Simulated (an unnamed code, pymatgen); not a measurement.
## AlC: diffraction from a script

Aim: the powder lines of AlC, from the structure by a short script. A made-up structure: cell and coordinates come from a PBE relaxation of a made-up starting structure.

Library: pymatgen 2026.9.24; kinematic powder X-ray diffraction, neutral independent atoms without anomalous dispersion, Lorentz-polarisation factor of an unpolarised beam without monochromator. For the neutron runs: kinematic powder neutron diffraction, constant wavelength, bound coherent scattering lengths of natural elements, Lorentz factor 1/(sin² θ cos θ), nuclear scattering alone.

## Run 1: Cu Kα1 X-rays, λ = 1.54056 Å

run.py:

```python
from pymatgen.analysis.diffraction.xrd import XRDCalculator
from pymatgen.core import Lattice, Structure

s = Structure.from_spacegroup(
    "F-43m", Lattice.cubic(4.65602),
    ["Al", "C"],
    [[0, 0, 0],
     [0.25, 0.25, 0.25]], tol=1e-3)
print(s.composition.formula, "|", len(s), "sites | density %.3f g/cm^3" % s.density)
calc = XRDCalculator(wavelength="CuKa1", debye_waller_factors={"Al": 1.46, "C": 2.11})
pat = calc.get_pattern(s, two_theta_range=(0, 150))
print("2theta      d       I   hkl x multiplicity")
for tt, d, i, hkls in zip(pat.x, pat.d_hkls, pat.y, pat.hkls):
    if i >= 0.1:
        print("%7.3f %7.4f %7.2f  " % (tt, d, i) + " ".join("(" + " ".join(map(str, h["hkl"])) + ")x%d" % h["multiplicity"] for h in hkls))
```

```console
$ python run.py
```

```text
Al4 C4 | 8 sites | density 2.566 g/cm^3
2theta      d       I   hkl x multiplicity
 33.303  2.6882  100.00  (1 1 1)x8
 38.644  2.3280   16.49  (2 0 0)x6
 55.800  1.6462   40.26  (2 2 0)x12
 66.555  1.4038   27.27  (3 1 1)x24
 69.932  1.3441    3.84  (2 2 2)x8
 82.867  1.1640    4.52  (4 0 0)x6
 92.295  1.0682    8.64  (3 3 1)x24
 95.439  1.0411    4.11  (4 2 0)x24
108.285  0.9504    8.79  (4 2 2)x24
118.552  0.8961    7.12  (5 1 1)x24 (3 3 3)x8
138.734  0.8231    4.28  (4 4 0)x12
```

Time and hardware: 1.5 s on 4 threads of Arm Neoverse V1, on a shared host, peak memory 0.2 GiB.

11 lines are printed; the strongest is 111 at 33.30° (d = 2.688 Å).

## Run 2: neutrons of λ = 1.622 Å

run.py:

```python
from pymatgen.analysis.diffraction.neutron import NDCalculator
from pymatgen.core import Lattice, Structure

s = Structure.from_spacegroup(
    "F-43m", Lattice.cubic(4.65602),
    ["Al", "C"],
    [[0, 0, 0],
     [0.25, 0.25, 0.25]], tol=1e-3)
print(s.composition.formula, "|", len(s), "sites | density %.3f g/cm^3" % s.density)
calc = NDCalculator(wavelength=1.622)
pat = calc.get_pattern(s, two_theta_range=(5, 90))
print("2theta      d       I   hkl x multiplicity")
for tt, d, i, hkls in zip(pat.x, pat.d_hkls, pat.y, pat.hkls):
    if i >= 2:
        print("%7.3f %7.4f %7.2f  " % (tt, d, i) + " ".join("(" + " ".join(map(str, h["hkl"])) + ")x%d" % h["multiplicity"] for h in hkls))
```

```console
$ python run.py
```

```text
Al4 C4 | 8 sites | density 2.566 g/cm^3
2theta      d       I   hkl x multiplicity
 35.119  2.6882   89.27  (1 1 1)x8
 40.775  2.3280    9.31  (2 0 0)x6
 59.032  1.6462  100.00  (2 2 0)x12
 70.578  1.4038   85.31  (3 1 1)x24
 74.226  1.3441    4.86  (2 2 2)x8
 88.331  1.1640   30.33  (4 0 0)x6
```

It took 1.5 s on 4 threads of Arm Neoverse V1 (shared host), peak memory 0.2 GiB.

6 lines are printed; the strongest is 220 at 59.03° (d = 1.646 Å).

## Run 3: Mo Kα (mean) X-rays, λ = 0.71073 Å

File POSCAR:

```
sample
1.0
    4.6560245500     0.0000000000     0.0000000000
    0.0000000000     4.6560245500     0.0000000000
    0.0000000000     0.0000000000     4.6560245500
Al C
4 4
Direct
0.00000000 0.00000000 0.00000000
0.00000000 0.50000000 0.50000000
0.50000000 0.00000000 0.50000000
0.50000000 0.50000000 0.00000000
0.25000000 0.25000000 0.25000000
0.25000000 0.75000000 0.75000000
0.75000000 0.25000000 0.75000000
0.75000000 0.75000000 0.25000000
```

File run.py:

```python
from pymatgen.analysis.diffraction.xrd import XRDCalculator
from pymatgen.core import Structure

s = Structure.from_file("POSCAR")
print(s.composition.formula, "|", len(s), "sites | density %.3f g/cm^3" % s.density)
calc = XRDCalculator(wavelength="MoKa")
pat = calc.get_pattern(s, two_theta_range=(1, 75))
print("two_theta,d_spacing,intensity,reflections")
for tt, d, i, hkls in zip(pat.x, pat.d_hkls, pat.y, pat.hkls):
    if i < 1:
        continue
    print(f"{tt:.3f},{d:.4f},{i:.2f}," + " ".join("(" + " ".join(map(str, h["hkl"])) + ")x%d" % h["multiplicity"] for h in hkls))
```

```console
$ python run.py
```

```text
Al4 C4 | 8 sites | density 2.566 g/cm^3
two_theta,d_spacing,intensity,reflections
15.193,2.6882,100.00,(1 1 1)x8
17.561,2.3280,16.85,(2 0 0)x6
24.934,1.6462,55.54,(2 2 0)x12
29.326,1.4038,42.92,(3 1 1)x24
30.662,1.3441,5.80,(2 2 2)x8
35.552,1.1640,8.58,(4 0 0)x6
38.864,1.0682,16.08,(3 3 1)x24
39.916,1.0411,6.63,(4 2 0)x24
43.914,0.9504,15.25,(4 2 2)x24
46.730,0.8961,9.92,(5 1 1)x24 (3 3 3)x8
51.158,0.8231,3.99,(4 4 0)x12
53.685,0.7870,8.00,(5 3 1)x48
54.509,0.7760,1.76,(4 4 2)x24 (6 0 0)x6
57.726,0.7362,4.76,(6 2 0)x24
60.065,0.7100,2.45,(5 3 3)x24
63.847,0.6720,1.05,(4 4 4)x8
66.058,0.6520,3.31,(7 1 1)x24 (5 5 1)x24
69.662,0.6222,4.54,(6 4 2)x48
71.783,0.6062,3.63,(5 5 3)x24 (7 3 1)x48
```

Time and hardware: 1.6 s on 4 threads of Arm Neoverse V1, on a shared host, peak memory 0.2 GiB.

19 lines are printed; the strongest is 111 at 15.19° (d = 2.688 Å).

**Reading.** The cell of run 1 is cubic, F-43m. All indices obey h, k, l all odd or all even, so the lattice is face-centred (F). The space group sets no further condition on zones or rows. Absences alone leave F23, Fm-3, F432, F-43m and Fm-3m; intensities must choose among them.

[Logs are printed without paths, hosts, clocks, repeated set-up lines and the standing remarks that a program may print on its own settings, such as how far it seeks lower states.]

[A formula made up here can match a known compound.]
